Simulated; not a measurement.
## What other settings do to the phonons of TePtS monolayer, Janus

Wanted: the effect of changed and faulty phonon settings on TePtS monolayer, Janus.

Program: an electronic-structure code. Level of theory: DFT LDA, scalar-relativistic, plane waves, PAW; PAW set soft_1. Results are calculated unless marked as measured.

## Step 1: The starting structure

The cell holds 3 atoms: 1 Pt, 1 S and 1 Te. Cell: a = 3.732 Å, b = 3.732 Å, c = 30.000 Å, α = 90.0°, β = 90.0°, γ = 120.0°. Vacuum lies along c.

## Step 2: Zone-centre response

The cell comes from relaxations at this level that are not shown. The zone centre comes first: it holds the modes that light can see, as far as symmetry allows. The response to a homogeneous field gives the Born charges and the dielectric tensor, and its change with displacement the Raman tensors.

The input, input.yaml:

```yaml
crystal:
  lattice:
    - [3.7318271208, 0.0, 0.0]
    - [-1.8659135604, 3.2318570891, 0.0]
    - [0.0, 0.0, 30.0]
  atoms:
    - { symbol: Pt, position: [0.0, 0.0, 0.3351291675] }
    - { symbol: S, position: [0.3333333333, 0.6666666667, 0.3740054571] }
    - { symbol: Te, position: [0.6666666667, 0.3333333333, 0.287532042] }
  periodic: [true, true, false]
kpoints:
  mp_grid: { grid: [12, 12, 1] }
hamiltonian:
  xc: lda
  pseudopotentials: { kind: paw, paw: { folder: soft_1 }, xc_functional: pbe }
scf:
  occupations: { method: fixed }
output:
  eigenvalues: true
phonons:
  method: dfpt
  dielectric: true
  raman: true
```

The run is started by

```console
> dft run input.yaml --threads 4 --pin off --max-ram 16384MiB --backend cpu --events-out ev --progress --plain --runs-dir out
```

Numbers of over 12 decimals in the logs are rounded to 6 here.

The log of the run:

```text
Warning: phonons.dielectric: true without phonons.rigid_motions: the static dielectric tensor ε⁰ will be withheld (ε∞, Z* and the rows of modes are given); for a crystal or a slab, whose only rigid motions are the translations, set phonons.rigid_motions: translations
Engine: dft, aarch64-unknown-linux-gnu
Pseudopotentials: kind: paw
Pseudopotential: Pt, paw, valence charge 18, recommended cutoff 420 eV (normal), soft_1/Pt.paw
Pseudopotential: S, paw, valence charge 6, recommended cutoff 420 eV (normal), soft_1/S.paw
Pseudopotential: Te, paw, valence charge 16, recommended cutoff 420 eV (normal), soft_1/Te.paw
Functional definition: SPW92
  exchange = slater_x
  correlation = pw_c
Crystal: 3 atoms, lattice volume = 361.822 Å³
Basis set: ecut = 420 eV, 7109 PW (Γ), exchange–correlation on 50×50×432 points (8 copies of the dense FFT grid, shifted against one another)
Bands: 24, of which v1, the nominal top of the filled ones, is band 20 counted from 1 (19 counted from 0)
Symmetry: 6 space group operations
k-points: 43 of 144 (irreducible under 2 space group operations, time reversal used)
Non-local potential: Pt, projectors of the file, l = 0: 3, l = 1: 2, l = 2: 2, l = 3: 1
Non-local potential: S, projectors of the file, l = 0: 2, l = 1: 2, l = 2: 1
Non-local potential: Te, projectors of the file, l = 0: 2, l = 1: 2, l = 2: 2, l = 3: 1
PAW form: soft (Blöchl's): semilocal exchange-correlation on the pseudo side does not see the compensation charge
PAW frozen core: Pt, regenerated for the run's functional, and the local potential with it (the file was generated under x = pbe(κ = 0.804, μ = 0.219515), c = pbe(β = 0.066725))
PAW frozen core: S, regenerated for the run's functional, and the local potential with it (the file was generated under x = pbe(κ = 0.804, μ = 0.219515), c = pbe(β = 0.066725))
PAW frozen core: Te, regenerated for the run's functional, and the local potential with it (the file was generated under x = pbe(κ = 0.804, μ = 0.219515), c = pbe(β = 0.066725))
PAW one-centre angular grid: Pt, 590 points (default); XC on 64 Gauss nodes
PAW one-centre angular grid: S, 110 points (default); XC on 64 Gauss nodes
PAW one-centre angular grid: Te, 590 points (default); XC on 64 Gauss nodes
Initial density: superposition of atomic densities (neutral atoms: chi_scale 0, normalization atom)
Initial wavefunctions: pseudopotential atomic-orbital guess
Functional: x = slater, c = lda
SCF iter   1: F=—  HF=-19944.823707 eV  |F-HF|=—  |Δ(HF+E_count)|=         —  Δρ=3.26e-2  dr2=5.31e0  ethr=3.10e-3  ⟨swp⟩=7.8  Hψ=5928  notcnv=0  defer=85
preconditioner: auto → Resta (q_TF=auto, 1.890 Å⁻¹)  ε∞=2.1  [insulator: Δε(μ)=1.447 eV  Ē_g=8.653 eV  n_scr=18 (ndim 8)  ℏωp=9.2 eV  f_vac=0.779  ε∞_Penn≈2.1  vacuum switching on, ρ_ref=5.4e-3 e/Å³]
SCF iter   2: F=—  HF=-19944.676589 eV  |F-HF|=—  |Δ(HF+E_count)|=   1.47e-1  Δρ=2.34e-2  dr2=8.58e0  ethr=3.10e-3  ⟨swp⟩=5.4  Hψ=3215  notcnv=0  defer=86
SCF iter   3: F=—  HF=-19943.923429 eV  |F-HF|=—  |Δ(HF+E_count)|=   7.53e-1  Δρ=9.63e-3  dr2=1.42e0  ethr=3.10e-3  ⟨swp⟩=5.3  Hψ=2571  notcnv=0  defer=86
SCF iter   4: F=—  HF=-19943.795025 eV  |F-HF|=—  |Δ(HF+E_count)|=   1.28e-1  Δρ=7.12e-3  dr2=1.09e-1  ethr=3.10e-3  ⟨swp⟩=3.2  Hψ=1632  notcnv=0  defer=83
SCF iter   5: F=—  HF=-19943.788684 eV  |F-HF|=—  |Δ(HF+E_count)|=   6.34e-3  Δρ=1.84e-3  dr2=1.41e-1  ethr=2.73e-4  ⟨swp⟩=4.6  Hψ=2217  notcnv=0  defer=86
SCF iter   6: F=—  HF=-19943.776862 eV  |F-HF|=—  |Δ(HF+E_count)|=   1.18e-2  Δρ=3.92e-4  dr2=3.25e-3  ethr=2.73e-4  ⟨swp⟩=3.2  Hψ=1301  notcnv=0  defer=86
SCF iter   7: F=—  HF=-19943.777720 eV  |F-HF|=—  |Δ(HF+E_count)|=   8.58e-4  Δρ=2.59e-4  dr2=2.63e-4  ethr=8.13e-6  ⟨swp⟩=3.5  Hψ=2514  notcnv=0  defer=86
SCF iter   8: F=—  HF=-19943.777768 eV  |F-HF|=—  |Δ(HF+E_count)|=   4.75e-5  Δρ=2.28e-4  dr2=1.25e-3  ethr=6.56e-7  ⟨swp⟩=3.2  Hψ=2367  notcnv=0  defer=86
SCF iter   9: F=—  HF=-19943.777651 eV  |F-HF|=—  |Δ(HF+E_count)|=   1.16e-4  Δρ=4.98e-5  dr2=2.52e-5  ethr=6.56e-7  ⟨swp⟩=2.6  Hψ=1446  notcnv=0  defer=86
SCF iter  10: F=—  HF=-19943.777647 eV  |F-HF|=—  |Δ(HF+E_count)|=   4.70e-6  Δρ=6.06e-6  dr2=2.31e-7  ethr=6.31e-8  ⟨swp⟩=2.9  Hψ=1980  notcnv=0  defer=86
[...]
SCF iter  13: F=—  HF=-19943.777750 eV  |F-HF|=—  |Δ(HF+E_count)|=   5.22e-9  Δρ=4.34e-7  dr2=2.30e-9  ethr=8.73e-11  ⟨swp⟩=3.2  Hψ=1889  notcnv=0  defer=86
SCF iter  14: F=—  HF=-19943.777750 eV  |F-HF|=—  |Δ(HF+E_count)|=  7.28e-12  Δρ=1.02e-7  dr2=1.08e-10  ethr=5.76e-12  ⟨swp⟩=3.4  Hψ=2192  notcnv=0  defer=86
SCF iter  15: F=-19943.777750 eV  HF=-19943.777750 eV  |F-HF|=6.55e-11  |Δ(HF+E_count)|=  7.28e-11  Δρ=2.40e-8  dr2=3.09e-12  ethr=1.00e-12  ⟨swp⟩=24.4  Hψ=11703  notcnv=0
SCF 1 converged in 15 iterations: F = -19943.777750 eV  dr2 = 3.09e-12
  greatest PAW one-centre occupation: 1.000 electrons in one spin orbital (limit 2), on the Pt atom at site 0 (counted from 0), in its partial waves of l = 0
DFPT response loops at Γ: preconditioner auto → none (the input reference at scf.mixing.eps_inf says where Resta's filter doesn't serve); β = 0.50; Broyden in place of MSR1
── the response to a field inside a basis, on 16×16×2 k-points: an SCF that follows is theirs, and a resumed run solves both again ──
Bands: 21, of which v1, the nominal top of the filled ones, is band 20 counted from 1 (19 counted from 0)
k-points: 136 of 512 (irreducible under 2 space group operations, time reversal used)
Initial density: handed on by an earlier stage of this run
Initial wavefunctions: pseudopotential atomic-orbital guess (no wavefunctions were taken with the density)
Eigensolver: Dense (136 Hₖ)
SCF iter   1: F=—  HF=-19943.764764 eV  |F-HF|=—  |Δ(HF+E_count)|=         —  Δρ=8.29e-5  dr2=5.63e-6  ethr=1.00e-1
preconditioner: auto → Resta (q_TF=auto, 1.890 Å⁻¹)  ε∞=3.1  [insulator: Δε(μ)=0.845 eV  Ē_g=6.360 eV  n_scr=18 (ndim 8)  ℏωp=9.2 eV  f_vac=0.782  ε∞_Penn≈3.1  vacuum switching on, ρ_ref=2.9e-3 e/Å³]
SCF iter   2: F=—  HF=-19943.764765 eV  |F-HF|=—  |Δ(HF+E_count)|=   7.95e-7  Δρ=4.17e-5  dr2=1.49e-6  ethr=1.41e-8
SCF iter   3: F=—  HF=-19943.764766 eV  |F-HF|=—  |Δ(HF+E_count)|=   6.70e-7  Δρ=1.32e-5  dr2=1.81e-6  ethr=3.72e-9
SCF iter   4: F=—  HF=-19943.764765 eV  |F-HF|=—  |Δ(HF+E_count)|=   2.23e-7  Δρ=2.57e-6  dr2=1.13e-7  ethr=3.72e-9
SCF iter   5: F=—  HF=-19943.764765 eV  |F-HF|=—  |Δ(HF+E_count)|=   1.83e-9  Δρ=1.73e-6  dr2=2.87e-8  ethr=2.83e-10
SCF iter   6: F=—  HF=-19943.764765 eV  |F-HF|=—  |Δ(HF+E_count)|=  7.35e-10  Δρ=5.94e-7  dr2=2.38e-9  ethr=7.18e-11
SCF iter   7: F=-19943.764765 eV  HF=-19943.764765 eV  |F-HF|=8.73e-11  |Δ(HF+E_count)|=  6.40e-10  Δρ=1.07e-7  dr2=6.06e-11  ethr=5.95e-12
SCF 1 converged in 7 iterations: F = -19943.764765 eV  dr2 = 6.06e-11
DFPT response loops at Γ: mixed as the last ones told, above
DFPT response loops at Γ: mixed as the last ones told, above
SCF converged after 15 iterations
Free energy (F): -19943.777750 eV
Harris-Foulkes:  -19943.777750 eV  (|F-HF|=6.55e-11)
Internal energy: -19943.777750 eV  (E = F + TS)
E sigma→0 (E₀):  -19943.777750 eV
Fermi energy:    -5.709639 eV
--- Per-component energies (eV) ---
  E_band       = -1218.520105
  E_kinetic    = 877.145127
  E_local      = -79177.637107  (includes V_loc(G=0)·N_el)
  E_nonlocal   = 317.930490
  E_hartree    = 38977.296581
  E_xc         = -441.282786
  E_vxc        = -456.743838  (∫ρ·V_xc dr)
  E_paw        = -14303.114841  (= ΣΔE_a)
  E_vpaw       = -733.808915  (= ΣTr[D̂ρ^β])
  E_aug_tail   = 0.001186  (compensation charges beyond the density's cutoff)
  E_ewald      = 33804.587852
  E_core_change = 1.295748  (= ΣΔE_core)
  E_smearing   = -0.000000  (= −TS)
  E_closure    = 0.000000  (closes the sum)
  Σ components = -19943.777750   (vs F -19943.777750, Δ=0.00e0)
--- Band table (eV; the first three rows and the last of 43) ---
  k-point 0: bands = [... 16 lower, -7.5121, -6.2157, -5.7548, -5.7548, -2.6709 (-2.6709°), -2.6709 (-2.6709°), -1.7953, -0.6718]
  k-point 1: bands = [... 16 lower, -7.5918, -6.3187, -5.7733, -5.7671, -3.2545, -2.8209, -1.5790, -0.4489]
  k-point 2: bands = [... 16 lower, -7.9102, -6.4583, -5.9025, -5.7282, -4.2095, -3.0853, -1.1290, -0.1373]
  k-point 42: bands = [... 16 lower, -8.4599, -7.7811, -7.4689, -6.2991, -4.6991, -3.5447, -0.4620, 0.7712]
  ° read free of the cell's end (the report's vacuum.weakly_bound_levels)
--- Phonons (Γ-DFPT): 6 representative perturbations + reference, on 43 of 144 k-points (Σ response iterations 27) ---
  k mesh reduced under 2 symmetry operations, with k and −k counted as one. Each operation leaves every solved perturbation unchanged. A smaller set is not considered because the run solves the response to a homogeneous field
  ASR residual: 1.690e-5 → 0.000e0 eV/Å²; symmetrization residual: 2.203e-5 eV/Å²
  ASR residual per site (eV/Å²): 1.69e-5 1.29e-5 1.95e-6
  Γ frequencies (cm⁻¹): 0.00 0.00 0.00 176.88 176.88 187.88 263.40 263.40 301.01
  ε∞ (high-frequency dielectric tensor):
        4.903067     0.000000     0.000000
        0.000000     4.903067     0.000000
        0.000000     0.000000     1.165920
  α∞ (the layer's polarisability for a field applied outside it; Å, Gaussian; ε∞ is over the cell's 30.000 Å):
        9.317887     0.000000     0.000000
        0.000000     9.317887     0.000000
        0.000000     0.000000     0.396104
  ε⁰ (static dielectric tensor): not given — the deck does not say what the cell's rigid motions are, and on a molecule in a box or a wire the rigid rotations would enter the sum over the modes at Γ. For a crystal or a slab, whose only rigid motions are the translations, set phonons.rigid_motions: translations.
  Born effective charges Z* (e; rows j = field, columns β = displacement):
    site 0:
         2.07471    0.00000    0.00000
         0.00000    2.07471    0.00000
         0.00000    0.00000   -0.03669
    site 1:
        -2.02107   -0.00000   -0.00000
        -0.00000   -2.02107   -0.00000
        -0.00000   -0.00000    0.00531
    site 2:
        -0.05364   -0.00000   -0.00000
        -0.00000   -0.05364   -0.00000
        -0.00000   -0.00000    0.03138
  Z* charge neutrality: 7.487e-4 e pre-enforcement
  solved inside a basis spanned on kpoints, on 16×16×2 k-points: ε∞ is read to err by 2.1e-2, Z* by 2.0e-2 e (field_mesh: kpoints solves on kpoints); Z* is corrected for what the basis lacks
  Raman tensors (in the event stream and the table raman_tensors.tsv): an entry may err by 2.3e1 Å², one of the second-order susceptibility by 1.1e1 pm/V (basis, points and sum rule); their sum over the sites missed zero by 3.079e-3 Å² ahead of its enforcement
  optical modes at Γ without the LO–TO term, one row a degenerate level:
      ω (cm⁻¹)  modes    IR ((D/Å)²/amu)  static Raman (Å⁴/amu)  depolarisation
        176.88      2             0.0357              2207.0115           0.750
        187.88      1             0.0003              2744.3490           0.122
        263.40      2             6.8622               930.7057           0.750
        301.01      1             0.0001              7520.7648           0.128
```

The job ended after 24 min (4 threads of Arm Neoverse N1, shared host; peak memory 3.4 GiB).

This step gave:

| Item | Value |
| --- | --- |
| gap on the k-mesh | 0.8533 eV |
| sum-rule residual before enforcement | 1.69e-5 eV/Å² |
| miss of the charge sum rule | 7.49e-4 e |
| estimated error of the dielectric tensor | 0.02088 |
| estimated error of the Born charges | 0.02032 e |
| point group | 3m |
| area per atom | 4.02 Å² |
| highest optical mode at the zone centre (no LO-TO term) | 301.0 cm⁻¹ |
| lowest optical zone-centre mode | 176.9 cm⁻¹ |
| largest Born charge (third of the trace) | 1.371 e |

Without the LO-TO term. Patterns of degenerate modes are one choice out of their space. The modes at Γ (shares of kinetic energy by element, %):

```
mode  frequency (cm⁻¹)  symmetry  Pt %  S %  Te %
   1               0.0  acoustic    55    9    36
   2               0.0  acoustic    55    9    36
   3               0.0  acoustic    55    9    36
   4             176.9         E    27    9    64
   5             176.9         E    27    9    64
   6             187.9        A1    33    3    64
   7             263.4         E    18   82     0
   8             263.4         E    18   82     0
   9             301.0        A1    12   88     0
```

Displacements in mode 4 (176.9 cm⁻¹), the largest set to 1:
```
Pt1 -0.53 -0.02  0.00
S2  -0.76 -0.02  0.00
Te3  1.00  0.03  0.00
```

Displacements in mode 8 (263.4 cm⁻¹), the largest set to 1:
```
Pt1 -0.19 -0.01  0.00
S2   1.00  0.06  0.00
Te3  0.04  0.00  0.00
```

Before it was imposed, the acoustic sum rule was missed by 1.7e-5 eV/Å² and the charge sum rule by 7.5e-4 e. Small misses are needed for a sound result but don't prove that mesh and cutoff are converged. The lowest optical mode is real, 177 cm⁻¹.

## Step 3: Response at finite wavevector

Stability and thermal properties need the whole zone. Linear response on a 6×6×1 q mesh gives force constants as far as a supercell of that size would, and the tensors from the zone-centre run are typed in so that the long-range dipole term is interpolated apart.

input.yaml, the sections that differ from step 2:

```yaml
phonons:
  method: dfpt
  qmesh: [6, 6, 1]
  temperatures: { t_max: 1000, t_step: 50 }
  qpath:
    path:
      - [0.0, 0.0, 0.0]
      - [0.5, 0.0, 0.0]
      - [0.33333333, 0.33333333, 0.0]
      - [0.0, 0.0, 0.0]
    npoints: 10
  isolated: true
  non_analytic_term:
    high_frequency_dielectric_tensor: [[4.9031, 0.0, 0.0], [0.0, 4.9031, 0.0], [0.0, 0.0, 1.1659]]
    born_effective_charges:
      - { species: Pt, tensor: [[2.0747, 0.0, 0.0], [0.0, 2.0747, 0.0], [0.0, 0.0, -0.0367]] }
      - { species: S, tensor: [[-2.0211, 0.0, 0.0], [0.0, -2.0211, 0.0], [0.0, 0.0, 0.0053]] }
      - { species: Te, tensor: [[-0.0536, 0.0, 0.0], [0.0, -0.0536, 0.0], [0.0, 0.0, 0.0314]] }
    source: "zone-centre run at this cell"
# crystal, kpoints, hamiltonian, scf, output: as in step 2
```

The log of the run:

```text
Warning: phonons: the dynamical matrix that this run interpolates holds no multipole term above the dipole-dipole one, and a site of this crystal is no centre of inversion, so its interpolated transverse optical and acoustic branches and sound speeds can stay off near Gamma, and the density of states and the thermodynamics with them. What a run solves at a wave vector of phonons.qpoints, Gamma apart, where the deck admits one, is free of this, and under fd what a larger phonons.supercell samples
[...]
Crystal: 3 atoms, lattice volume = 361.822 Å³
Basis set: ecut = 420 eV, 7109 PW (Γ), exchange–correlation on 50×50×432 points (8 copies of the dense FFT grid, shifted against one another)
Bands: 24, of which v1, the nominal top of the filled ones, is band 20 counted from 1 (19 counted from 0)
Symmetry: 6 space group operations
k-points: 19 of 144 (time reversal used)
[...]
SCF iter   1: F=—  HF=-19944.824046 eV  |F-HF|=—  |Δ(HF+E_count)|=         —  Δρ=3.25e-2  dr2=5.31e0  ethr=3.10e-3  ⟨swp⟩=7.9  Hψ=2624  notcnv=0  defer=37
[...]
SCF iter  16: F=-19943.777750 eV  HF=-19943.777750 eV  |F-HF|=8.73e-11  |Δ(HF+E_count)|=  1.46e-11  Δρ=1.34e-8  dr2=7.67e-13  ethr=1.00e-12  ⟨swp⟩=23.3  Hψ=4781  notcnv=0
SCF 1 converged in 16 iterations: F = -19943.777750 eV  dr2 = 7.67e-13
[...]
NSCF: frozen V_eff on 19 k-points
[...]
DFPT response loops at q = (0, 0, 0) (fractional): preconditioner auto → none (the input reference at scf.mixing.eps_inf says where Resta's filter doesn't serve); β = 0.50; Broyden in place of MSR1
[...]
SCF converged after 16 iterations
Free energy (F): -19943.777750 eV
[...]
Internal energy: -19943.777750 eV  (E = F + TS)
E sigma→0 (E₀):  -19943.777750 eV
Fermi energy:    -5.709638 eV
[...]
--- Band table (eV; the first three rows and the last of 19) ---
  k-point 0: bands = [... 16 lower, -7.5121, -6.2157, -5.7548, -5.7548, -2.6709 (-2.6709°), -2.6709 (-2.6709°), -1.7953, -0.6718]
  k-point 1: bands = [... 16 lower, -7.5918, -6.3187, -5.7733, -5.7671, -3.2545, -2.8209, -1.5790, -0.4489]
  k-point 2: bands = [... 16 lower, -7.9102, -6.4583, -5.9025, -5.7282, -4.2095, -3.0853, -1.1290, -0.1373]
  k-point 18: bands = [... 16 lower, -8.9713, -7.9399, -7.2154, -6.7571, -4.8563, -3.5340, -0.5340, 1.2702]
  ° read free of the cell's end (the report's vacuum.weakly_bound_levels)
--- Phonons (Γ-DFPT): 6 representative perturbations + reference (Σ response iterations 24) ---
  ASR residual: 3.422e-5 → 0.000e0 eV/Å²; symmetrization residual: 1.343e-5 eV/Å²
  ASR residual per site (eV/Å²): 2.72e-5 1.07e-5 3.42e-5
  Γ frequencies (cm⁻¹): 0.00 0.00 0.00 176.88 176.88 187.88 263.40 263.40 301.01
--- Phonons (arbitrary-q DFPT): 7 irreducible q on the 6×6×1 mesh ---
  q = [0.0000, 0.0000, 0.0000] (star 1, of the zone-centre solve; hermiticity 1.65e-6, symmetrization 5.16e-12): -0.00 -0.00 0.00 176.88 176.88 187.88 263.40 263.40 301.01
  q = [0.0000, 0.1667, 0.0000] (star 6, 9 solved perturbations on 78 of 144 k-point pairs; hermiticity 1.78e-6, symmetrization 1.97e-10): 17.45 39.09 61.96 179.34 181.82 189.45 258.50 274.41 295.09
[...]
q = [0.1667, 0.1667, 0.0000] (star 6, 6 solved perturbations in 666 linear systems a pass and spin channel, the states on 144 of 144 k-point pairs; hermiticity 1.45e-6, symmetrization 1.17e-10): 39.39 72.36 95.52 180.38 185.12 194.42 262.84 269.95 289.84
[...]
sum rule: each row above includes the acoustic sum rule's correction from the zone centre's row sums; it moved no ω² by more than (0.30 cm⁻¹)²
  mesh force constants: q→R imaginary residual 1.53e-18; ASR residual 3.422e-5 → 0.000e0 eV/Å²; symmetrization residual 2.487e-14 eV/Å²
  interpolated dispersion: 31 rows × 9 modes
  density of states and harmonic sums: on the 24×24×1 q-mesh, interpolated from the force constants of a 6×6×1 supercell (with the dipole–dipole term of supplied tensors)
  largest difference from the sums on the solved wave vectors: F 2.78e-2 eV, S 3.36e-5 and C_V 5.83e-6 eV/K
  zero-point energy: 0.099842 eV/cell   skipped modes (ω ≤ 0): 4, of them read as no rigid motion or as one in doubt: 1 (1.042e-2 modes/cell left out, lowest -2.00 cm⁻¹)   left out of the sums: 1.74e-3 of the cell's modes: C_V's classical limit lies that fraction below 3 k_B per atom; for a crystal, a wire or a layer, F and S can be off by more, and a phonons.interpolated_qmesh denser along its periods is the remedy for the sampling
```

The job ended after 33 min (4 threads; peak memory 2.7 GiB).

Numbers from this step:

```yaml
sum_rule_residual_before_enforcement: 3.42e-5 eV/Å²
lowest_frequency_on_the_path: -2.046 cm⁻¹
highest_frequency_on_the_path_or_at_a_solved_wavevector: 301.0 cm⁻¹
mean_frequency: 179.3 cm⁻¹
lowest_mode_on_the_q_mesh_acoustic_modes_at_gamma_apart: 17.45 cm⁻¹
zero_point_energy_per_atom: 33.28 meV
heat_capacity_at_300_k: 23.16 J/(mol atoms K)
vibrational_entropy_at_300_k: 33.84 J/(mol atoms K)
edges_of_the_widest_gap_between_branches_on_path_and_mesh: 199.1, 253.4 cm⁻¹
```

Frequencies (cm⁻¹) solved at each irreducible wavevector; negative means imaginary. Frequencies by wavevector, by row:

```
q in reciprocal lattice units  star  mode 1  mode 2  mode 3  mode 4  mode 5  mode 6  mode 7  mode 8  mode 9
                        0 0 0     1       0       0       0   176.9   176.9   187.9   263.4   263.4     301
                   0 0.1667 0     6    17.4    39.1      62   179.3   181.8   189.4   258.5   274.4   295.1
                   0 0.3333 0     6    52.4    73.4   109.1   180.3   184.1   197.7   255.4   272.7   294.4
                     0 -0.5 0     3    72.1    87.2   126.5   178.4   187.3     199   253.4   265.8     297
              0.1667 0.1667 0     6    39.4    72.4    95.5   180.4   185.1   194.4   262.8   269.9   289.8
              0.1667 0.3333 0    12    64.9    98.6   119.8   180.7   186.9   197.8   260.4   265.9   289.4
              0.3333 0.3333 0     2    70.1     115   120.5   179.5   192.6   195.5   263.2     265   284.7
```

Symmetry leaves 7 wavevectors to solve. The lowest mode among them, the acoustic zeros apart, lies at q = (0, 0.167, 0) and is real, 17.4 cm⁻¹.

(Part 1 of 2 ends here.)

[Logs are printed without paths, hosts, clocks, repeated set-up lines and the standing remarks that a program may print on its own settings, such as how far it seeks lower states.]

[Hosts, paths, dates, database ids (printed as entryN), source tags and the programs' standing remarks are cut or masked in the printed files.]
